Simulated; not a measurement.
# Phosphorene, 2 layers, S on P sites (48 atoms): cost and accuracy of settings, part 2 of 3

One fixed geometry of phosphorene, 2 layers, S on P sites (48 atoms) is solved on a ladder of settings. A setting counts as converged where the r.m.s. difference of forces stays under 1 % of the r.m.s. force.

Kohn-Sham DFT, PBE+D3(BJ), PAW (set soft_2), plane waves.

The cell: 41 P and 7 S. Beside vacuum, support functions can miss their usual error bounds without a warning.

So far. Step 3 (Support functions low): Forces differ from the reference by 0.29 meV/Å r.m.s., 0.047 % of their size, well within a tolerance of 1 %; the energy by -0.45 meV/atom. It took 2.9 min and 12 cycles; the reference's time can't be set against it, since the two runs asked for unlike analyses. Step 4 (Cutoff 300 eV): Forces differ from the reference by 6.7 meV/Å r.m.s., 1.1 % of their size, over a tolerance of 1 %; the energy by +38 meV/atom. The setting is coarser than the default on purpose.

## (5) Isolated slab (cell lengthened by the program)

Periodic images along the normal couple through the vacuum; this run cuts them off.

File input.yaml:

```yaml
crystal:
  lattice:
    - [10.1408, 0.0, 0.0]
    - [0.0, 8.927, 0.0]
    - [0.0, 0.0, 19.584]
  atoms:
    [... the 48 atom lines of step 2 ...]
  periodic: [true, true, false]
kpoints:
  mp_grid: { grid: [1, 2, 1] }
hamiltonian:
  xc: pbe
  dispersion: d3bj
scf:
  occupations: { method: gaussian, width: 0.05 }
output:
  forces: true
  populations: intrinsic
  dos:
    method: { smearing: { sigma: 0.1 } }
    de: 0.1
    projected:
      site_lists:
        P: [P]
        S: [S]
        layer_1: [0, 1, 2, 3, 4, 5, 6, 7, 8, 9, 10, 11, 12, 13, 14, 15, 16, 17, 18, 19, 20, 21, 22, 23]
        layer_2: [24, 25, 26, 27, 28, 29, 30, 31, 32, 33, 34, 35, 36, 37, 38, 39, 40, 41, 42, 43, 44, 45, 46, 47]
  eigenvalues: true
  write_density: true
  write_potential: true
  volumetric_format: npy
```

Launch:

```
$ dft run input.yaml --threads 4 --pin off --max-ram 8192MiB --backend cpu --events-out ev --progress --plain --runs-dir out
```

Numbers of over 12 decimals in the logs are rounded to 6 here.

Log:

```text
Warning: crystal.periodic: the lattice vector that does not repeat stood 0.000° off the slab's normal, 19.584 Å along it as the deck builds it. The run solves the slab on a vector along the normal, 39.322 Å long, with every atom where it was (on the deck's vector they left 11.82 Å outside them, and the widest stretch free of ions among them is 3.19 Å). [...]
crystal.periodic: the lattice vector that does not repeat stood 0.000° off the slab's normal, 19.584 Å along it as the deck builds it. The run solves the slab on a vector along the normal, 39.322 Å long, with every atom where it was (on the deck's vector they left 11.82 Å outside them, [...]
[...]
Crystal: 48 atoms, lattice volume = 3559.689 Å³
Basis set: ecut = 420 eV, 69511 PW (Γ), exchange–correlation on 144×120×540 points (8 copies of the dense FFT grid, shifted against one another)
Bands: 172, of which v1, the nominal top of the filled ones, is band 124 counted from 1 (123 counted from 0)
Symmetry: 1 space group operations
[...]
k-points: 2
[...]
SCF iter   1: F=—  HF=-37300.273171 eV  |F-HF|=—  |Δ(HF+E_count)|=         —  Δρ=4.43e-3  dr2=5.36e0  ethr=1.77e-3  ⟨swp⟩=11.0  Hψ=2426  notcnv=0  defer=30
[...]
SCF iter   9: F=—  HF=-37299.934485 eV  |F-HF|=—  |Δ(HF+E_count)|=   2.37e-8  Δρ=1.41e-6  dr2=1.51e-7  ethr=7.37e-10  ⟨swp⟩=2.5  Hψ=518  notcnv=0  defer=79
SCF iter  10: F=-37299.934486 eV  HF=-37299.934485 eV  |F-HF|=4.32e-8  |Δ(HF+E_count)|=   1.60e-7  Δρ=6.86e-7  dr2=3.75e-8  ethr=4.05e-11  ⟨swp⟩=30.0  Hψ=4705  notcnv=0
SCF 1 converged in 10 iterations: F = -37299.934486 eV  dr2 = 3.75e-8
[...]
SCF converged after 10 iterations
Free energy (F): -37299.934486 eV
[...]
Internal energy: -37299.915664 eV  (E = F + TS)
E sigma→0 (E₀):  -37299.925075 eV
Entropy (-TS):   -0.018822 eV (-0.392 meV/atom)
Fermi energy:    -4.280504 eV
[...]
Σ components = -37299.934486   (vs F -37299.934486, Δ=0.00e0)
--- Forces (eV/Å), atoms counted from 1 ---
  atom   1  P      0.62644464    -0.38237136     0.65475037
  atom   2  P     -0.58188408     0.41412511    -0.39309744
  atom   3  P      0.19318468    -0.60385588    -0.33562542
  atom   4  S     -3.10281639    -1.69679234     0.55599639
[...]
atom  48  P     -0.40517233    -0.08194863    -0.57105827
  max |Σ_I F_I| component: 2.10e-5 eV/Å
--- Band table (eV) ---
[...]
° read free of the cell's end (the report's vacuum.weakly_bound_levels)
--- intrinsic populations: 48 sites ---
  site symbol       q [e]
     0      P      4.9270
     1      P      4.9943
     2      P      4.9853
[...]
47      P      4.9639
  spilling = 0.000000 (of n_electrons = 247.000000)
```

Run time: 96 s. Hardware: 4 threads of AMD EPYC 7R43, shared host; peak memory 6.6 GiB; 5.3 min of CPU time.

The program notes that it set the height of the cell itself.

Forces differ from the reference by 0.36 meV/Å r.m.s., 0.057 % of their size; the energy by +0.91 meV/atom. It took 96 s and 10 cycles; the reference's time can't be set against it, since the two runs asked for unlike analyses.

Numbers from this run:

* free energy: -37299.9345 eV
* free energy per atom: -777.0820 eV/atom
* SCF cycles: 10
* r.m.s. force component: 0.6231 eV/Å
* longest force: 3.58 eV/Å
* Fermi energy: -4.281 eV
* levels partly filled by over 2 per cent: 3
* potential 4.5 Å over the upper face: 4.259 eV
* potential 4.5 Å under the lower face: 4.302 eV

Length of the force by element:

```csv
element,coordination,atoms,mean length of the force (eV/Å),spread,least,most
P,all,41,0.772,0.322,0.197,1.71
S,all,7,1.44,1.34,0.312,3.58
```

Intrinsic-atomic-orbital charges by element:

```csv
element,coordination,atoms,mean charge (e),spread,least,most
P,all,41,0.0058,0.035,-0.0458,0.0944
S,all,7,-0.034,0.0487,-0.117,0.041
```

Charge against the make-up of the first shell:

```csv
S neighbours of P,atoms,mean charge (e)
0,23,-0.02
1,17,0.035
2,1,0.094
```

By region:

```csv
region,atoms,mean length of the force (eV/Å),net charge (e)
layer 1,24,0.978,-0.01
layer 2,24,0.761,0.01
```

States in the cell by windows of 1 eV, zero at the Fermi level; the larger projections on atomic orbitals stand beside the total:

```csv
from (eV),to (eV),total,P p,layer 2,layer 1,P s,S p,S s
-18,-17,0.0,0.0,0.0,0.0,0.0,0.0,0.0
-17,-16,10.2,1.6,4.2,5.9,2.6,0.3,5.7
-16,-15,1.8,0.3,1.8,0.1,0.4,0.0,1.1
-15,-14,10.4,2.2,4.6,5.7,6.7,0.3,1.1
-14,-13,15.5,3.3,7.3,8.1,10.7,0.6,0.8
-13,-12,9.8,2.2,5.7,4.1,6.6,0.4,0.5
-12,-11,8.5,2.1,4.2,4.2,5.3,0.4,0.6
-11,-10,11.8,3.3,5.9,5.8,6.8,1.0,0.7
-10,-9,12.9,4.0,6.8,5.9,7.1,1.2,0.3
-9,-8,10.8,3.5,4.8,5.9,5.8,1.1,0.2
-8,-7,5.7,3.2,3.3,2.3,1.0,1.4,0.0
-7,-6,23.6,15.2,11.1,12.1,1.5,6.2,0.2
-6,-5,17.1,11.4,8.4,8.4,1.7,3.4,0.3
-5,-4,30.5,21.2,15.2,14.8,3.3,5.3,0.3
-4,-3,27.8,21.1,13.7,13.5,2.7,3.3,0.2
-3,-2,27.4,21.5,13.2,13.5,3.3,1.8,0.2
-2,-1,15.3,12.1,7.5,7.4,2.0,0.7,0.1
-1,0,7.3,4.4,3.1,3.7,0.6,1.5,0.3
0,1,26.6,15.4,12.3,11.1,3.6,3.8,0.6
1,2,35.5,24.0,14.9,16.0,2.9,3.7,0.2
```

The levels nearest the highest filled one (over half full), pooled over k-points and spins:

```csv
level less the highest filled one (eV),occupation
-0.251,2
-0.133,2
-0.0797,2.00
-0.0375,1.98
-0.023,1.94
0,1.77
0.0787,0.311
0.175,0
0.176,0
0.216,0
0.242,0
0.32,0
```

Planar average of the electrostatic potential energy along the normal, with the Fermi level as zero, after a running mean with a triangular window 4 Å wide at its base:

```csv
height (Å),potential energy (eV)
0.0,4.30
1.2,4.30
2.2,4.29
3.3,4.05
4.5,0.68
5.5,-4.78
6.7,-7.49
7.9,-7.16
8.9,-3.67
10.0,-1.50
11.2,-5.92
12.4,-7.66
13.4,-7.18
14.6,-2.29
15.7,3.18
16.7,4.20
17.9,4.26
19.1,4.26
20.1,4.26
21.3,4.26
22.4,4.26
23.4,4.26
24.6,4.26
25.8,4.26
26.8,4.26
28.0,4.26
29.1,4.27
30.3,4.29
31.3,4.30
32.5,4.30
33.6,4.30
34.7,4.30
35.8,4.30
37.0,4.30
38.0,4.30
39.2,4.30
```

## (6) Spin polarised

Spin is switched on, but no starting moments are typed.

input.yaml, as its differences from that of step 5:

```diff
@@ -7,3 +7,2 @@
     [... the 48 atom lines of step 2 ...]
-  periodic: [true, true, false]
 kpoints:
@@ -15,2 +14,3 @@
   occupations: { method: gaussian, width: 0.05 }
+  lower_state_search: "off"
 output:
@@ -19,3 +19,3 @@
   dos:
-    method: { smearing: { sigma: 0.1 } }
+    method: { smearing: { sigma: 0.08 } }
     de: 0.1
@@ -28,4 +28,3 @@
   eigenvalues: true
-  write_density: true
-  write_potential: true
-  volumetric_format: npy
+magnetization:
+  spin_polarized: true
```

Log:

```text
[...]
Crystal: 48 atoms, lattice volume = 1772.879 Å³
Basis set: ecut = 420 eV, 34597 PW (Γ), exchange–correlation on 144×120×270 points (8 copies of the dense FFT grid, shifted against one another)
Bands: 172, of which v1, the nominal top of the filled ones, is band 124 counted from 1 (123 counted from 0)
Symmetry: 1 space group operations
[...]
k-points: 2
[...]
SCF iter   1: F=—  HF=-37302.368941 eV  |F-HF|=—  |Δ(HF+E_count)|=         —  Δρ=1.37e-2 (↑1.37e-2 ↓1.37e-2)  dr2=1.25e1  dr2_m=0.00e0  M=0.000 μB ∫|m|=0.000 μB  β_m=0.30  ethr=3.10e-3  ⟨swp⟩=8.0  Hψ=1863  notcnv=0  defer=15
[...]
spin=Collinear: Resta preconditioning applied to the charge; magnetization (m = ρ↑ − ρ↓) channel mixes plain (no charge-response kernel on spin).
SCF iter   2: F=—  HF=-37300.957493 eV  |F-HF|=—  |Δ(HF+E_count)|=    1.41e0  Δρ=9.87e-3 (↑9.87e-3 ↓9.87e-3)  dr2=5.43e0  dr2_m=0.00e0  M=0.000 μB ∫|m|=0.000 μB  β_m=0.54  ethr=3.10e-3  ⟨swp⟩=1.0  Hψ=396  notcnv=0  defer=26
SCF iter   3: F=—  HF=-37301.265397 eV  |F-HF|=—  |Δ(HF+E_count)|=   3.08e-1  Δρ=5.65e-3 (↑5.65e-3 ↓5.65e-3)  dr2=2.72e1  dr2_m=0.00e0  M=0.000 μB ∫|m|=0.000 μB  β_m=0.37  ethr=2.20e-3  ⟨swp⟩=3.5  Hψ=762  notcnv=0  defer=77  recentre
[...]
SCF iter  21: F=—  HF=-37299.978330 eV  |F-HF|=—  |Δ(HF+E_count)|=   2.12e-7  Δρ=1.39e-6 (↑1.39e-6 ↓1.39e-6)  dr2=3.90e-7  dr2_m=0.00e0  M=0.000 μB ∫|m|=0.000 μB  β_m=0.48  ethr=7.34e-10  ⟨swp⟩=2.0  Hψ=393  notcnv=0  defer=75
SCF iter  22: F=-37299.978330 eV  HF=-37299.978330 eV  |F-HF|=1.18e-8  |Δ(HF+E_count)|=   2.91e-8  Δρ=5.13e-7 (↑5.13e-7 ↓5.13e-7)  dr2=3.97e-8  dr2_m=0.00e0  M=0.000 μB ∫|m|=0.000 μB  ethr=4.05e-11  ⟨swp⟩=15.5  Hψ=2624  notcnv=0
SCF 1 converged in 22 iterations: F = -37299.978330 eV  dr2 = 3.97e-8
[...]
SCF converged after 22 iterations
Magnetization: 0.0000 μB (123.5000 up, 123.5000 down)
Absolute magnetization: 0.0000 μB (∫|ρ↑−ρ↓|)
[...]
Per-site moments (μB) at R_I (Å): [(0.0, 0.905101), (0.0, 0.903178), (0.0, 0.932301), (0.0, 0.915326), (0.0, 0.896985), (0.0, 0.915326), (0.0, 0.915573), (0.0, 0.903178), [...]
Free energy (F): -37299.978330 eV
[...]
Internal energy: -37299.959473 eV  (E = F + TS)
E sigma→0 (E₀):  -37299.968901 eV
Entropy (-TS):   -0.018858 eV (-0.393 meV/atom)
Fermi energy:    1.985710 eV
[...]
Σ components = -37299.978330   (vs F -37299.978330, Δ=0.00e0)
--- Forces (eV/Å), atoms counted from 1 ---
  atom   1  P      0.62631598    -0.38230095     0.65479249
  atom   2  P     -0.58176298     0.41407310    -0.39392652
  atom   3  P      0.19308162    -0.60406174    -0.33509942
  atom   4  S     -3.10278370    -1.69678264     0.55470201
[...]
atom  48  P     -0.40509424    -0.08209235    -0.57040895
  max |Σ_I F_I| component: 7.95e-6 eV/Å
--- Band table (eV) ---
[...]
--- intrinsic populations: 48 sites ---
  site symbol       q [e]    m [muB]
     0      P      4.9271     0.0000
     1      P      4.9945     0.0000
     2      P      4.9854     0.0000
[...]
47      P      4.9639     0.0000
  spilling = -0.000000 (of n_electrons = 247.000000)
```

It took 74 s on 4 threads; peak memory 5.2 GiB; 4.2 min of CPU time.

The program notes that spin was on with no starting moments.

Keys that differ from the reference: magnetization.spin_polarized = true and scf.lower_state_search = "off".

Forces differ from the reference by 0.014 meV/Å r.m.s., 0.0023 % of their size. It took 74 s and 22 cycles; the reference's time can't be set against it, since the two runs asked for unlike analyses. The run ended on the unpolarised solution; from a start without moments that doesn't show that none is preferred.

Read from the output:

| Item | Value |
| --- | --- |
| free energy | -37299.9783 eV |
| free energy per atom | -777.0829 eV/atom |
| SCF cycles | 22 |
| r.m.s. force component | 0.623 eV/Å |
| longest force | 3.58 eV/Å |
| Fermi energy | 1.986 eV |
| levels partly filled by over 2 per cent | 6 |

Length of the force by element:

```csv
element,coordination,atoms,mean length of the force (eV/Å),spread,least,most
P,all,41,0.772,0.322,0.197,1.71
S,all,7,1.44,1.34,0.312,3.58
```

Intrinsic-atomic-orbital charges by element:

```csv
element,coordination,atoms,mean charge (e),spread,least,most
P,all,41,0.0058,0.035,-0.0458,0.0946
S,all,7,-0.034,0.0488,-0.117,0.0411
```

Charge against the make-up of the first shell:

```csv
S neighbours of P,atoms,mean charge (e)
0,23,-0.02
1,17,0.035
2,1,0.095
```

By region:

```csv
region,atoms,mean length of the force (eV/Å),net charge (e)
layer 1,24,0.978,-0.01
layer 2,24,0.761,0.01
```

Density of states as counts of states in windows of 0.5 eV (from the Fermi level), total and the larger projections:

```csv
from (eV),to (eV),total up,total down,P p,layer 2,layer 1,P s,S p
-10,-9.5,3.2,3.2,1.9,3.1,3.2,3.7,0.6
-9.5,-9,3.3,3.3,2.2,3.7,2.7,3.5,0.6
-9,-8.5,2.9,2.9,1.7,2.5,3.1,3.2,0.6
-8.5,-8,2.5,2.5,1.8,2.2,2.8,2.5,0.5
-8,-7.5,1.1,1.1,1.0,1.3,1.0,0.8,0.4
-7.5,-7,1.6,1.6,2.0,1.9,1.3,0.2,1.0
-7,-6.5,7.0,7.0,9.0,6.5,7.2,0.7,3.9
-6.5,-6,4.9,4.9,6.4,4.6,5.1,0.7,2.4
-6,-5.5,5.8,5.8,8.1,6.3,5.1,1.3,1.9
-5.5,-5,2.7,2.7,3.3,2.0,3.3,0.4,1.4
-5,-4.5,7.3,7.3,9.2,7.8,6.6,1.4,3.5
-4.5,-4,8.0,8.0,12.1,7.5,8.3,1.8,1.8
-4,-3.5,8.4,8.4,12.8,8.4,8.1,1.6,2.0
-3.5,-3,5.5,5.5,8.2,5.4,5.4,1.1,1.3
-3,-2.5,7.1,7.1,11.3,6.9,6.9,1.4,1.0
-2.5,-2,6.6,6.6,10.2,6.3,6.6,1.8,0.7
-2,-1.5,6.1,6.1,9.7,6.3,5.6,1.7,0.5
-1.5,-1,1.6,1.6,2.5,1.2,1.8,0.3,0.2
-1,-0.5,0.5,0.5,0.8,0.6,0.4,0.1,0.1
-0.5,0,3.2,3.2,3.7,2.5,3.4,0.5,1.5
0,0.5,5.6,5.6,6.3,5.6,4.3,1.5,1.7
0.5,1,7.6,7.6,9.0,6.6,6.8,2.1,2.1
1,1.5,8.1,8.1,10.3,6.7,7.3,1.6,1.9
1.5,2,9.6,9.6,13.8,8.2,8.7,1.3,1.8
```

The curve was stored every 0.100 eV, coarse against its broadening of 0.08 eV, so these counts are rough.

Between -17 and -10 eV lie 68 more states.

The levels nearest the highest filled one (over half full), pooled over k-points and spins:

```csv
level less the highest filled one (eV),occupation
-0.0374,0.988
-0.0374,0.988
-0.0231,0.969
-0.0231,0.969
0,0.887
0,0.887
0.0786,0.156
0.0786,0.156
0.175,0
0.175,0
0.177,0
0.177,0
```

## (7) Another try, on a changed input

The input is spoilt on purpose; the run shows how that looks.

input.yaml, the sections that differ from step 6:

```yaml
scf:
  occupations: { method: gaussian, width: 0.05 }
  max_iter: 80
output:
  forces: true
total_charge: -6
# crystal, kpoints, hamiltonian: as in step 6
# magnetization: removed
```

Log:

```text
[...]
Crystal: 48 atoms, lattice volume = 1772.879 Å³
Basis set: ecut = 420 eV, 34597 PW (Γ), exchange–correlation on 144×120×270 points (8 copies of the dense FFT grid, shifted against one another)
Bands: 175, of which v1, the nominal top of the filled ones, is band 127 counted from 1 (126 counted from 0)
Symmetry: 1 space group operations
[...]
k-points: 2
[...]
SCF iter   1: F=—  HF=-37404.424370 eV  |F-HF|=—  |Δ(HF+E_count)|=         —  Δρ=6.02e-2  dr2=3.39e3  ethr=1.77e-3  ⟨swp⟩=17.0  Hψ=2789  notcnv=0  defer=21
[...]
SCF iter   3: F=—  HF=-37293.727090 eV  |F-HF|=—  |Δ(HF+E_count)|=    8.51e0  Δρ=1.64e-2  dr2=3.38e1  ethr=1.77e-3  ⟨swp⟩=13.5  Hψ=1215  notcnv=0  defer=23
automatic band count: iteration 3 solves 147 bands in place of 175: the levels show a gap, and the empty bands left out lie too high to hold charge; the band table lists the bands solved (type scf.n_extra_bands for more)
SCF iter   4: F=—  HF=-37286.548992 eV  |F-HF|=—  |Δ(HF+E_count)|=    7.18e0  Δρ=6.18e-3  dr2=1.23e1  ethr=1.77e-3  ⟨swp⟩=8.0  Hψ=1520  notcnv=0  defer=69
[...]
SCF iter  18: F=-37282.841590 eV  HF=-37282.841590 eV  |F-HF|=3.12e-8  |Δ(HF+E_count)|=   2.34e-8  Δρ=9.25e-7  dr2=4.97e-8  ethr=3.95e-11  ⟨swp⟩=19.5  Hψ=2570  notcnv=0
SCF 1 converged in 18 iterations: F = -37282.841590 eV  dr2 = 4.97e-8
[...]
SCF converged after 18 iterations
Free energy (F): -37282.841590 eV
[...]
Internal energy: -37282.797778 eV  (E = F + TS)
E sigma→0 (E₀):  -37282.819684 eV
Entropy (-TS):   -0.043812 eV (-0.913 meV/atom)
Fermi energy:    3.020223 eV
[...]
--- Forces (eV/Å), atoms counted from 1 ---
  atom   1  P      0.80795251    -0.21430292     0.93092410
  atom   2  P     -0.51681313     0.47288587    -0.60726263
  atom   3  P      0.00417468    -0.77457092    -0.01323022
  atom   4  S     -2.80502693    -1.36995811     0.27675113
  atom   5  P      0.72345758    -0.06604578    -0.01464869
  atom   6  P     -0.38431164    -0.52904537    -0.43742508
  atom   7  P     -0.05701946    -0.19654714     0.76383773
  atom   8  P      0.66103767    -0.33761620    -0.25164011
  atom   9  P     -0.11913895     0.46685393     0.15312644
  atom  10  P     -0.12564170    -0.14992370    -0.06570410
  atom  11  P      0.27813532    -0.11913324    -0.05943195
  atom  12  P      0.96740913     0.02235654     0.07297103
  atom  13  P     -0.23197269     0.40843856    -0.15750113
  atom  14  S      1.95821593     1.72009440     0.41659681
[...]
atom  47  S     -0.11383774     0.20973814     0.28830114
  atom  48  P     -0.27362232     0.43162726    -0.85488291
  max |Σ_I F_I| component: 2.86e-5 eV/Å
--- Band table (eV) ---
[...]
```

It took 67 s on 4 threads; peak memory 3.5 GiB.

The SCF closed, but on a changed input, so its numbers are not taken as the system's.

The change made on purpose: total_charge = -6.

How far it lies from the reference, the plane-wave single point:

| Quantity | Value |
| --- | --- |
| r.m.s. difference of force components | 258.3 meV/Å |
| longest difference of force vectors | 1046 meV/Å |
| force difference over r.m.s. force | 41.45 % |

## (8) Changed: scf.occupations.method = "cold" and scf.occupations.width = 0.2

Changed here: scf.occupations.method = "cold" and scf.occupations.width = 0.2.

input.yaml, the sections that differ from step 7:

```yaml
scf:
  occupations: { method: cold, width: 0.2 }
output:
  forces: true
  populations: true
  dos:
    method: { smearing: { sigma: 0.1 } }
    de: 0.1
    projected:
      site_lists:
        P: [P]
        S: [S]
        layer_1: [0, 1, 2, 3, 4, 5, 6, 7, 8, 9, 10, 11, 12, 13, 14, 15, 16, 17, 18, 19, 20, 21, 22, 23]
        layer_2: [24, 25, 26, 27, 28, 29, 30, 31, 32, 33, 34, 35, 36, 37, 38, 39, 40, 41, 42, 43, 44, 45, 46, 47]
  eigenvalues: true
# crystal, kpoints, hamiltonian: as in step 7
# total_charge: removed
```

Log:

```text
[...]
Crystal: 48 atoms, lattice volume = 1772.879 Å³
Basis set: ecut = 420 eV, 34597 PW (Γ), exchange–correlation on 144×120×270 points (8 copies of the dense FFT grid, shifted against one another)
Bands: 172, of which v1, the nominal top of the filled ones, is band 124 counted from 1 (123 counted from 0)
Symmetry: 1 space group operations
[...]
k-points: 2
[...]
SCF iter   1: F=—  HF=-37300.302020 eV  |F-HF|=—  |Δ(HF+E_count)|=         —  Δρ=6.25e-3  dr2=4.27e0  ethr=1.77e-3  ⟨swp⟩=8.0  Hψ=1952  notcnv=0
[...]
SCF iter  12: F=-37299.967473 eV  HF=-37299.967473 eV  |F-HF|=4.66e-9  |Δ(HF+E_count)|=   6.11e-9  S|Δr|=    0.00e0  Δρ=6.23e-7  dr2=1.66e-8  ethr=4.05e-11  ⟨swp⟩=14.0  Hψ=2049  notcnv=0
SCF 1 converged in 12 iterations: F = -37299.967473 eV  dr2 = 1.66e-8
[...]
SCF converged after 12 iterations
[...]
Free energy (F): -37299.967473 eV
[...]
Internal energy: -37299.890579 eV  (E = F + TS)
E sigma→0 (E₀):  -37299.941842 eV
Entropy (-TS):   -0.076894 eV (-1.602 meV/atom)
Fermi energy:    2.008411 eV
Step filling:    the computed levels leave a gap of 0.0915 eV = 0.5 smearing widths at the electron count; against every level under it full and every level over it empty, smearing changes F+E_penalty+E_count by +11.233 meV and its σ→0 estimate by +36.864 meV
[...]
--- Forces (eV/Å), atoms counted from 1 ---
  atom   1  P      0.62320925    -0.29821818     0.71619583
  atom   2  P     -0.63185980     0.35892066    -0.47437345
  atom   3  P      0.17479235    -0.61925346    -0.29155668
  atom   4  S     -3.14234359    -1.60964545     0.50479489
  atom   5  P      1.04019971    -0.30098257    -0.05869444
  atom   6  P     -0.57520239    -0.58635156    -0.26931615
  atom   7  P     -0.18687996    -0.02031134     0.70767111
  atom   8  P      0.60433850    -0.23672885    -0.17083182
  atom   9  P     -0.10801883     0.51201047     0.07641747
  atom  10  P     -0.06079774    -0.33292071     0.05251621
  atom  11  P      0.14925940     0.03292258    -0.00384015
  atom  12  P      0.38141632     0.18059226     0.05106218
  atom  13  P     -0.19899866    -0.03948701    -0.24285405
  atom  14  S      2.91696664     1.58464125     0.74231615
[...]
atom  47  S     -0.26020366     0.03636758     0.02189760
  atom  48  P     -0.37086160     0.01848863    -0.59203019
  max |Σ_I F_I| component: 1.37e-5 eV/Å
--- Band table (eV) ---
[...]
--- Löwdin populations: 48 sites ---
  site symbol       q [e]
     0      P      4.8424
     1      P      4.9024
     2      P      4.9037
[...]
47      P      4.8852
  spilling = 0.017025 (of n_electrons = 247.000000)
```

Elapsed: 35 s, on 4 threads; peak memory 3.5 GiB.

Forces differ from the reference by 67 meV/Å r.m.s., 11 % of their size, far over a tolerance of 1 %; the energy by +0.23 meV/atom.

## (9) The ladder side by side

Each row is set against the plane-wave reference (Kohn-Sham DFT, PBE+D3(BJ), PAW (set soft_2), plane waves; r.m.s. force component 0.623 eV/Å). Energies are set beside the reference only for runs with its functional, potentials and electron count. Times are for 4 threads of AMD EPYC 7R43, shared host. The reference's time includes the DOS, ELF and grids, which some other runs skip.

```csv
run,"Δ force, r.m.s. (meV/Å)",share of r.m.s. force (%),Δ energy (meV/atom),cycles,time,host memory (GiB)
reference,-,-,-,10,38 s,3.5
support functions low,0.295,0.0474,-0.448,12,2.9 min,2.4
cutoff 300 eV,6.69,1.07,38.5,10,39 s,2.2
isolated slab (cell lengthened by the program),0.357,0.0573,0.913,10,96 s,6.6
spin polarised §,0.014,0.0023,0,22,74 s,5.2
scf.occupations.method = "cold" and scf.occupations.width = 0.2,66.9,10.7,0.226,12,35 s,3.5
```

§ No starting moments were typed, so this run doesn't test for magnetism.

[end of part 2 of 3]

[Logs are printed without paths, hosts, clocks, repeated set-up lines and the standing remarks that a program may print on its own settings, such as how far it seeks lower states.]

[Hosts, paths, dates, database ids (printed as entryN), source tags and the programs' standing remarks are cut or masked in the printed files.]
